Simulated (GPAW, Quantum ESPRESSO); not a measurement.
# TiPd (Pm-3m): the Ti K absorption edge, part 2 of 4

Aim: the Ti K edge of TiPd (Pm-3m) by two routes, a Lanczos recursion (XSpectra) and a sum over empty bands (GPAW), to see which features are robust.

Quantum ESPRESSO 7.5 and GPAW 26.7.0; core-hole supercells, plane-wave PAW LDA.

So far. Step 2 (The field without a hole (Quantum ESPRESSO)): The mesh shows no gap, so the system is treated as a metal and the core electron is put at the Fermi level (neutral cell). Step 3 (Spectrum without a core hole, Ti atom 2 (Quantum …): Main maxima below 30 eV (height): 0.5 eV (0.51), 5.4 eV (0.68), 11.0 eV (1.38), 13.4 eV (1.67), 17.1 eV (2.78), 19.0 eV (1.42), 22.4 eV (1.54) and 23.5 eV (1.35). A K edge sees empty p states.

## 6. The atom with a core hole (Quantum ESPRESSO)

Level of this step: all-electron atom with a core hole and its PAW potential, LDA, scalar-relativistic (Quantum ESPRESSO).

The final state has one core electron fewer, so a PAW data set is made for an atom with that hole.

Input file Ti.lda-nx-kjpaw-1sch.ld1.in:

```
&input
   title='Ti', zed=22., rel=1, iswitch=3, dft='PZ',
   config='1s1 2s2 2p6 3s2 3p6 4s2 4p0 3d3'
/
&inputp
   file_pseudopw='Ti.lda-nx-kjpaw-1sch.UPF', author='',
   lpaw=.true.,
   pseudotype=3,
   lloc=-1,
   rcloc=2.55,
   which_augfun='PSQ',
   rmatch_augfun_nc=.true.,
   nlcc=.true.,
   new_core_ps=.true.,
   rcore=1.3,
   tm=.true.,
   zval=5,
   lgipaw_reconstruction=.true., use_paw_as_gipaw=.true.
/
6
4S  1  0  2.00  0.00  2.00  2.75  0.0
4S  1  0  0.00  3.00  2.00  2.75  0.0
4P  2  1  0.00  0.00  2.00  2.75  0.0
4P  2  1  0.00  3.00  2.00  2.75  0.0
3D  3  2  3.00  0.00  1.20  2.30  0.0
3D  3  2  0.00  0.30  1.20  2.30  0.0
```

Run with:

```bash
ld1.x < Ti.lda-nx-kjpaw-1sch.ld1.in > Ti.lda-nx-kjpaw-1sch.ld1.out
```

The log of the run:

```text
     [... banner and references ...]
PAW data will be used for GIPAW calculation
     --------------------------- All-electron run ----------------------------

     Ti
     scalar relativistic calculation

     atomic number is 22.00
     dft =PZ   lsd =0 sic =0 latt =0  beta=0.20 tr2=1.0E-14
     Exchange-correlation= PZ
                           (   1   1   0   0   0   0   0)
     mesh =1177 r(mesh) = 100.37945 a.u. xmin = -7.00 dx = 0.01250
     1 Ry =  13.60569312 eV, c = 137.03599908

     n l     nl                  e(Ry)          e(Ha)          e(eV)
     1 0     1S 1( 1.00)      -374.7178      -187.3589     -5098.2948
     2 0     2S 1( 2.00)       -42.9237       -21.4619      -584.0067
     2 1     2P 1( 6.00)       -36.8948       -18.4474      -501.9799
[...]
final scf error:  6.8E-15 reached in  33 iterations

     Etot =   -1338.010109 Ry,    -669.005054 Ha,  -18204.554937 eV

     Ekin =    1346.381453 Ry,     673.190727 Ha,   18318.452881 eV
     Encl =   -3262.443540 Ry,   -1631.221770 Ha,  -44387.805635 eV
     Eh   =     646.983832 Ry,     323.491916 Ha,    8802.663471 eV
     Exc  =     -68.931854 Ry,     -34.465927 Ha,    -937.865654 eV

     normalization and overlap integrals

     s(1S/1S) =  1.000000  <r> =   0.0688  <r2> =    0.0063  r(max) =   0.0455
     s(1S/2S) = -0.002286
     s(1S/3S) = -0.000832
     s(1S/4S) = -0.000225
     s(2S/2S) =  1.000000  <r> =   0.3148  <r2> =    0.1171  r(max) =   0.2616
[...]
s(2P/2P) =  1.000000  <r> =   0.2756  <r2> =    0.0935  r(max) =   0.2089
     s(2P/3P) = -0.000380
     s(2P/4P) = -0.000075
     s(3S/3S) =  1.000000  <r> =   0.9657  <r2> =    1.0774  r(max) =   0.8365
[...]
Ekin =    1346.381453 Ry,     673.190727 Ha,   18318.452881 eV
     Encl =   -3262.443540 Ry,   -1631.221770 Ha,  -44387.805635 eV
     Eh   =     646.983832 Ry,     323.491916 Ha,    8802.663471 eV
     Exc  =     -68.931854 Ry,     -34.465927 Ha,    -937.865654 eV

     normalization and overlap integrals

[...]
s(2S/4S) = -0.000126
     s(2P/2P) =  1.000000  <r> =   0.2756  <r2> =    0.0935  r(max) =   0.2089
     s(2P/3P) = -0.000380
     s(2P/4P) = -0.000075
     s(3S/3S) =  1.000000  <r> =   0.9657  <r2> =    1.0774  r(max) =   0.8365
     s(3S/4S) = -0.000071
     s(3P/3P) =  1.000000  <r> =   1.0196  <r2> =    1.2276  r(max) =   0.8470
     s(3P/4P) = -0.000044
     s(4S/4S) =  1.000000  <r> =   3.3753  <r2> =   13.1721  r(max) =   2.7772
     s(4P/4P) =  1.000000  <r> =   4.6040  <r2> =   25.0284  r(max) =   3.6563
     s(3D/3D) =  1.000000  <r> =   1.4254  <r2> =    2.7477  r(max) =   0.8794

     ------------------------ End of All-electron run ------------------------

     ---------------------- Testing the pseudopotential ----------------------

     Ti
     scalar relativistic calculation

     atomic number is 22.00   valence charge is  5.00
     dft = SLA  PZ   NOGX NOGC   lsd =0 sic =0 latt =0  beta=0.20 tr2=1.0E-14
     mesh =1177 r(mesh) = 100.37945 xmin = -7.00 dx = 0.01250

     n l     nl             e AE (Ry)        e PS (Ry)    De AE-PS (Ry)
[...]
2 1     4P   1( 0.00)       -0.11621       -0.11621       -0.00000
     3 2     3D   1( 3.00)       -0.41875       -0.41875        0.00000

     eps = 3.2E-18  iter =  4

     Etot =   -1338.010109 Ry,    -669.005054 Ha,  -18204.554937 eV
     Etotps =   -75.760071 Ry,     -37.880035 Ha,   -1030.768272 eV

     Ekin =      31.303198 Ry,      15.651599 Ha,     425.901701 eV
     Encl =     -49.203353 Ry,     -24.601676 Ha,    -669.445716 eV
     Ehrt =      11.071937 Ry,       5.535969 Ha,     150.641378 eV
     Ecxc =     -68.931853 Ry,     -34.465926 Ha,    -937.865634 eV
     (Ecc =     -16.136390 Ry,      -8.068195 Ha,    -219.546775 eV)

     ---------------------- End of pseudopotential test ----------------------
```

Wall time 0.79 s (1 MPI rank of Arm Neoverse V1, shared host); peak memory 0.12 GiB.

Removing the core electron and adding it to the valence shell costs the free atom 4972.0 eV.

## 7. Supercell with XCH, Ti atom 2 (Quantum ESPRESSO)

The holes are 5.5 Å apart. The excited electron is kept in the cell, where it fills the lowest empty states and screens the hole.

Input file scf.in:

```
&control
   calculation='scf', prefix='x', pseudo_dir='../pp', outdir='tmp', tprnfor=.true.
/
&system
   ibrav=0, nat=8, ntyp=3, nbnd=35
   ecutwfc=40, ecutrho=500
   occupations='smearing', smearing='mv', degauss=0.015
/
&electrons
   conv_thr=8.0e-08, electron_maxstep=120
   mixing_beta=0.5
/
ATOMIC_SPECIES
Pd 1.0 Pd.lda-n-kjpaw.UPF
Ti0 1.0 Ti.lda-nx-kjpaw-1sch.UPF
Ti 1.0 Ti.lda-nx-kjpaw.UPF
CELL_PARAMETERS angstrom
  3.18000000 3.18000000 3.18000000
  -3.18000000 3.18000000 -3.18000000
  -3.18000000 -3.18000000 3.18000000
ATOMIC_POSITIONS crystal
Pd   0.00000000 0.00000000 0.00000000
Pd   0.00000000 0.50000000 0.50000000
Pd   0.50000000 0.00000000 0.50000000
Pd   0.50000000 0.50000000 0.00000000
Ti0  0.50000000 0.00000000 0.00000000
Ti   0.50000000 0.50000000 0.50000000
Ti   0.00000000 0.00000000 0.50000000
Ti   0.00000000 0.50000000 0.00000000
K_POINTS automatic
6 6 6 0 0 0
```

Run with:

```bash
OMP_NUM_THREADS=1 mpirun --oversubscribe --bind-to none -np 4 pw.x -nk 4 -in scf.in > scf.out
```

The log of the run:

```text
     [... banner and references ...]
[banner, memory and clock lines left out]
using ibrav=0 with symmetry is DISCOURAGED, use correct ibrav instead

     G-vector sticks info

     bravais-lattice index     =            0
     lattice parameter (alat)  =      10.4085  a.u.
     unit-cell volume          =     868.0364 (a.u.)^3
     number of atoms/cell      =            8
     number of atomic types    =            3
     number of electrons       =        57.00
     number of Kohn-Sham states=           35
     kinetic-energy cutoff     =      40.0000  Ry
     charge density cutoff     =     500.0000  Ry
     scf convergence threshold =      8.0E-08
     mixing beta               =       0.5000
     number of iterations used =            8  plain     mixing
     Exchange-correlation= SLA  PZ   NOGX NOGC
                           (   1   1   0   0   0   0   0)

     celldm(1)=  10.408463  celldm(2)=   0.000000  celldm(3)=   0.000000
     celldm(4)=   0.000000  celldm(5)=   0.000000  celldm(6)=   0.000000

     crystal axes: (cart. coord. in units of alat)
               a(1) = (   0.577350   0.577350   0.577350 )
               a(2) = (  -0.577350   0.577350  -0.577350 )
               a(3) = (  -0.577350  -0.577350   0.577350 )

     reciprocal axes: (cart. coord. in units 2 pi/alat)
               b(1) = ( -0.000000  0.866025  0.866025 )
               b(2) = ( -0.866025  0.866025  0.000000 )
               b(3) = ( -0.866025  0.000000  0.866025 )

     PseudoPot. #1 for Pd:     Pseudo is Projector augmented-wave + core cor, Zval = 10.0

     PseudoPot. #2 for Ti:     Pseudo is Projector augmented-wave + core cor, Zval =  5.0

[...]
total energy              =   -1614.42236547 Ry
     estimated scf accuracy    <       0.00000023 Ry

     iteration # 33     ecut=    40.00 Ry     beta= 0.50
     Davidson diagonalization with overlap
     ethr =  4.04E-10,  avg # of iterations =  5.6

     End of self-consistent calculation

          k =-0.0000 0.0000 0.0000 (  3781 PWs)   bands (ev):

     3.9516   5.9717   5.9717   5.9940   6.2073   6.2073   6.2889   6.2889
     6.2889   7.3117   7.3117   7.3117   7.3518   7.3518   7.3518   8.2590
     8.2590   8.2590   9.3574   9.3574   9.3574  10.4453  10.4453  10.4453
    11.4523  11.4523  11.7036  11.7036  11.7036  11.7298  11.7298  11.7298
    11.8580  11.8580  12.0454

     [... bands of 15 further k-points ...]

     the Fermi energy is    11.1605 ev

!    total energy              =   -1614.42236554 Ry
     total all-electron energy =    -46781.378242 Ry
     estimated scf accuracy    <       0.00000003 Ry
     smearing contrib. (-TS)   =      -0.00185553 Ry
     internal energy E=F+TS    =   -1614.42051001 Ry

     The total energy is F=E-TS. E is the sum of the following terms:
     one-electron contribution =      28.05434062 Ry
     hartree contribution      =      49.40029697 Ry
     xc contribution           =    -167.71527414 Ry
     ewald contribution        =    -268.52952074 Ry
     one-center paw contrib.   =   -1255.63035270 Ry

     convergence has been achieved in  33 iterations

     Forces acting on atoms (cartesian axes, Ry/au):

     atom    1 type  1   force =    -0.00000000    0.00000000    0.00000000
     atom    2 type  1   force =    -0.00000000   -0.00000000   -0.00000000
     atom    3 type  1   force =     0.00000000   -0.00000000   -0.00000000
[...]
atom    7 type  3   force =    -0.00000000    0.00000000    0.00000000
     atom    8 type  3   force =     0.00000000    0.00000000   -0.00000000

     Total force =     0.000000     Total SCF correction =     0.000000

     XML data file, charge density, pseudopotentials, collected wavefunctions
```

Wall time 82 s (4 MPI ranks); peak memory 0.26 GiB; 5.5 min of CPU time.

Energy with the hole: -636493.076 eV, cores included.

## 8. Spectrum with XCH, Ti atom 2 (Quantum ESPRESSO)

The Lanczos recursion gives the spectrum without computing empty bands; each polarisation needs a run of its own on the full k mesh. xe0 is set between filled and empty states, and states below it are cut, here at the Fermi level, which holds the excited electron. The file of filecore holds the core orbital, taken from the hole-free data set.

Input file xspectra.in:

```
&input_xspectra
   calculation='xanes_dipole', edge='K'
   prefix='x', outdir='tmp', xiabs=2, xe0=11.1605
   xonly_plot=.false., x_save_file='xanes.sav'
   xniter=3000, xcheck_conv=20, xerror=0.005
   xcoordcrys=.false., xepsilon(1)=1, xepsilon(2)=0, xepsilon(3)=0
/
&plot
   xnepoint=413, xemin=-10, xemax=45, terminator=.true., cut_occ_states=.true.
   xgamma=0.4
/
&pseudos
   filecore='../Ti.wfc'
/
&cut_occ
   cut_desmooth=0.1, cut_stepl=0.05, cut_stepu=0.05, cut_ierror=1e-5
/
5 5 5 0 0 0
```

Run with:

```bash
OMP_NUM_THREADS=1 mpirun --oversubscribe --bind-to none -np 4 xspectra.x -nk 4 -in xspectra.in > xspectra.out
```

The log of the run:

```text
     [... banner and references ...]
Reading input_file

     calculation: xanes_dipole

     xepsilon  [cartesian coordinates]:   1.000000   0.000000   0.000000

     xonly_plot: FALSE
        => complete calculation: Lanczos + spectrum plot

     filecore (core-wavefunction file): ../Ti.wfc

     main plot parameters:
        cut_occ_states: TRUE
        gamma_mode:  constant
        -> using xgamma [eV]:  0.40
        xemin [eV]: -10.00
        xemax [eV]:  45.00
        xnepoint:  413
        xe0 [eV]:  11.160500 (energy zero read in input file)

     WARNING: variable ef_r is obsolete

                      Reading SCF save directory: x.save

     tmp/x.save/

     Exchange-correlation= PZ
                           (   1   1   0   0   0   0   0)

     G-vector sticks info

                           Getting the Fermi energy

     From SCF save directory:
        ehomo [eV]:   11.5229 (highest occupied level)
        elumo [eV]:   11.5583 (lowest occupied level)
        ef    [eV]:   11.5229

     -> ef (in eV) will be written in x_save_file

                           Energy zero of the spectrum

     -> ef will NOT be used as energy zero of the spectrum
       (because xe0 read in input file)

     G-vector sticks info

     bravais-lattice index     =            0
     lattice parameter (alat)  =      10.4085  a.u.
     unit-cell volume          =     868.0364 (a.u.)^3
     number of atoms/cell      =            8
     number of atomic types    =            3
     number of electrons       =        57.00
     number of Kohn-Sham states=           35
     kinetic-energy cutoff     =      40.0000  Ry
     charge density cutoff     =     500.0000  Ry
     Exchange-correlation= PZ
                           (   1   1   0   0   0   0   0)

     celldm(1)=  10.408463  celldm(2)=   0.000000  celldm(3)=   0.000000
     celldm(4)=   0.000000  celldm(5)=   0.000000  celldm(6)=   0.000000

     crystal axes: (cart. coord. in units of alat)
               a(1) = (   0.577350   0.577350   0.577350 )
               a(2) = (  -0.577350   0.577350  -0.577350 )
               a(3) = (  -0.577350  -0.577350   0.577350 )

     reciprocal axes: (cart. coord. in units 2 pi/alat)
               b(1) = ( -0.000000  0.866025  0.866025 )
               b(2) = ( -0.866025  0.866025  0.000000 )
               b(3) = ( -0.866025  0.000000  0.866025 )

     PseudoPot. #1 for Pd:     Pseudo is Projector augmented-wave + core cor, Zval = 10.0

     PseudoPot. #2 for Ti:     Pseudo is Projector augmented-wave + core cor, Zval =  5.0

     PseudoPot. #3 for Ti:     Pseudo is Projector augmented-wave + core cor, Zval =  4.0

     atomic species   valence    mass     pseudopotential
     Pd               10.00     1.00000     Pd( 1.00)
     Ti0               5.00     1.00000     Ti( 1.00)
     Ti                4.00     1.00000     Ti( 1.00)

     48 Sym. Ops., with inversion, found

   Cartesian axes

     site n.     atom                  positions (alat units)
         1        Pd     tau(   1) = (   0.0000000   0.0000000   0.0000000  )
         2        Pd     tau(   2) = (  -0.5773503   0.0000000   0.0000000  )
         3        Pd     tau(   3) = (   0.0000000   0.0000000   0.5773503  )
         4        Pd     tau(   4) = (   0.0000000   0.5773503   0.0000000  )
         5        Ti0    tau(   5) = (   0.2886751   0.2886751   0.2886751  )
         6        Ti     tau(   6) = (  -0.2886751   0.2886751   0.2886751  )
         7        Ti     tau(   7) = (  -0.2886751  -0.2886751   0.2886751  )
         8        Ti     tau(   8) = (  -0.2886751   0.2886751  -0.2886751  )

     number of k points=   125  Marzari-Vanderbilt smearing, width (Ry)=  0.0150

     Number of k-points >= 100: set verbosity='high' to print them.

     Dense  grid:   163687 G-vectors     FFT dimensions: (  80,  80,  80)

     Smooth grid:    29581 G-vectors     FFT dimensions: (  48,  48,  48)

     The potential is recalculated from file :
     tmp/x.save/charge-density

     Starting wfcs are   72 atomic wfcs
     Checking if some PAW data can be deallocated...

               Reading core wavefunction file for the absorbing atom

     ../Ti.wfc successfully read

                              Attributing the PAW radii
                     for the absorbing atom [units: Bohr radius]

        PAW proj 1: r_paw(l= 0)= 4.12  (1.5*r_cut)
        PAW proj 2: r_paw(l= 0)= 4.12  (1.5*r_cut)
        PAW proj 3: r_paw(l= 1)= 4.12  (1.5*r_cut)
        PAW proj 4: r_paw(l= 1)= 4.12  (1.5*r_cut)
        PAW proj 5: r_paw(l= 2)= 3.45  (1.5*r_cut)
        PAW proj 6: r_paw(l= 2)= 3.45  (1.5*r_cut)

        NB: The calculation will not necessary use all these r_paw values.
            - For a edge in the electric-dipole approximation,
              only the r_paw(l=1) values are used.
            - For a K edge in the electric-quadrupole approximation,
              only the r_paw(l=2) values are used.

            - For a L2 or L3 edge in the electric-quadrupole approximation,

              all projectors (s, p and d) are used.

                          Starting XANES calculation
                     in the electric dipole approximation

     Method of calculation based on the Lanczos recursion algorithm
        - STEP 1: Construction of a kpoint-dependent Lanczos basis,
          in which the Hamiltonian is tridiagonal (each 'iter'
          corresponds to the calculation of one more Lanczos vector)
        - STEP 2: Calculation of the cross-section as a continued fraction
          averaged over the k-points.

     ... Begin STEP 1 ...

        Radial transition matrix element(s) used in the calculation of the
        initial vector of the Lanczos basis (|tilde{phi}_abs> normalized)
        | For PAW proj. (l=1) #1: radial matrix element =   0.005710984
        | For PAW proj. (l=1) #2: radial matrix element =   0.009600194

NB: the    32 k-point are not all listed below because npool=  4
        |-------------------------------------------------------------
        ! k-point #     1:  (-0.0000,  0.0000,  0.0000),  0.0160,   1
        |-------------------------------------------------------------
 okvan= T
        |   Norm of the initial Lanczos vector: 0.69696939E-02
        |   Estimated error at iter     20:   1.00679158
        |   Estimated error at iter     40:   0.68894566
        |   Estimated error at iter     60:   0.18652140
        |   Estimated error at iter     80:   0.00960982
        !   => CONVERGED at iter    100 with error=  0.00000152
        |-------------------------------------------------------------
        ! k-point #     2:  (-0.1732,  0.0000,  0.1732),  0.0160,   1
        |-------------------------------------------------------------
 okvan= T
        |   Norm of the initial Lanczos vector: 0.69697224E-02
        |   Estimated error at iter     20:   1.00682664
[...]
!   => CONVERGED at iter    320 with error=  0.00481172
        |-------------------------------------------------------------
     [... 29 further k-points ...]
        ! k-point #    32:  (-0.3464,  0.3464,  0.3464),  0.0160,   1
        |-------------------------------------------------------------
 okvan= T
        |   Norm of the initial Lanczos vector: 0.69697759E-02
[...]
|   Estimated error at iter    280:   0.01552915
        |   Estimated error at iter    300:   0.00645320
        |   Estimated error at iter    320:   0.00505530
        !   => CONVERGED at iter    340 with error=  0.00405641

     Results of STEP 1 successfully written in x_save_file
     x_save_file name:
     ->  xanes.sav
     x_save_file version:  2

     ... End STEP 1 ...

     ... Begin STEP 2 ...

     The spectrum is calculated using the following parameters:
        xe0 [eV]:   11.1605
        the occupied states are elimintate from the spectrum
        xemin [eV]: -10.00
        xemax [eV]:  45.00
        xnepoint:  413
        constant broadening parameter [eV]:    0.400
        Core level energy [eV]:  -4966.
         (from electron binding energy of neutral atoms in X-ray data booklet)

     Cross-section successfully written in xanes.dat

     ... End STEP 2 ...

                                END JOB XSpectra
```

Run time: 49 s. Hardware: 4 MPI ranks; peak memory 0.22 GiB.

The Ti K spectrum, Ti atom 2, excited-electron core hole (neutral cell) (energy from the energy zero of the input (xe0, at the border of filled and empty states); intensity scaled to a mean of 1 over the first 20 eV; the points at xe0, where the cut of filled states can leave a spike, are interpolated):

```
E (eV)  intensity
 -2.00       0.04
 -1.25       0.05
 -0.50       0.12
  0.25       0.40
  1.00       0.32
  1.75       0.23
  2.50       0.31
  3.25       0.49
  4.00       0.56
  4.75       0.65
  5.50       0.53
  6.25       0.44
  7.00       0.53
  7.75       0.76
  8.50       0.98
  9.25       1.04
 10.00       1.05
 10.75       1.30
 11.50       1.22
 12.25       1.24
 13.00       1.41
 13.75       1.45
 14.50       1.26
 15.25       1.37
 16.00       2.05
 16.75       1.97
 17.50       1.71
 18.25       1.26
 19.00       1.37
 19.75       0.89
 20.50       0.91
 21.25       0.98
 22.00       0.94
 22.75       1.51
 23.50       1.13
 24.25       1.35
 25.00       1.44
 25.75       0.95
 26.50       1.03
 27.25       0.84
 28.00       0.83
 28.75       0.87
 29.50       1.20
 30.25       1.61
 31.00       1.21
 31.75       1.04
```

Main maxima below 30 eV (height): 0.5 eV (0.46), 4.8 eV (0.67), 13.4 eV (1.58), 16.3 eV (2.20), 17.1 eV (2.14), 18.8 eV (1.41), 22.8 eV (1.53) and 24.7 eV (1.55). 

The total-energy difference is 4971.42 eV. One term is added: -22.68 eV, since the hole is spin-paired here and a spin-polarised one costs that much less in the free atom (computed apart). The photon energy is then 4948.74 eV. The tabulated edge of the element is 4966 eV. The functional leaves an error in such absolute values: in the free atom LDA prices this hole 13.2 eV below PBE (computed apart), and PBE is itself good to a few eV.

(Continued in part 3 of 4.)

[Banner, clock and machine lines of the logs are left out without a mark of their own.]

[Logs are printed without paths, hosts, clocks, repeated set-up lines and the standing remarks that a program may print on its own settings, such as how far it seeks lower states.]

[Hosts, paths, dates, database ids (printed as entryN), source tags and the programs' standing remarks are cut or masked in the printed files.]

[Lists of maxima count a maximum above −3 eV only where it reaches 4 % of the highest in the window and stands out from its surroundings by 2 % of it (1.5 % where it reaches 55 %); shoulders and weaker maxima are passed over, and of the rest the first, up to two pre-edge ones and the few strongest are named.]
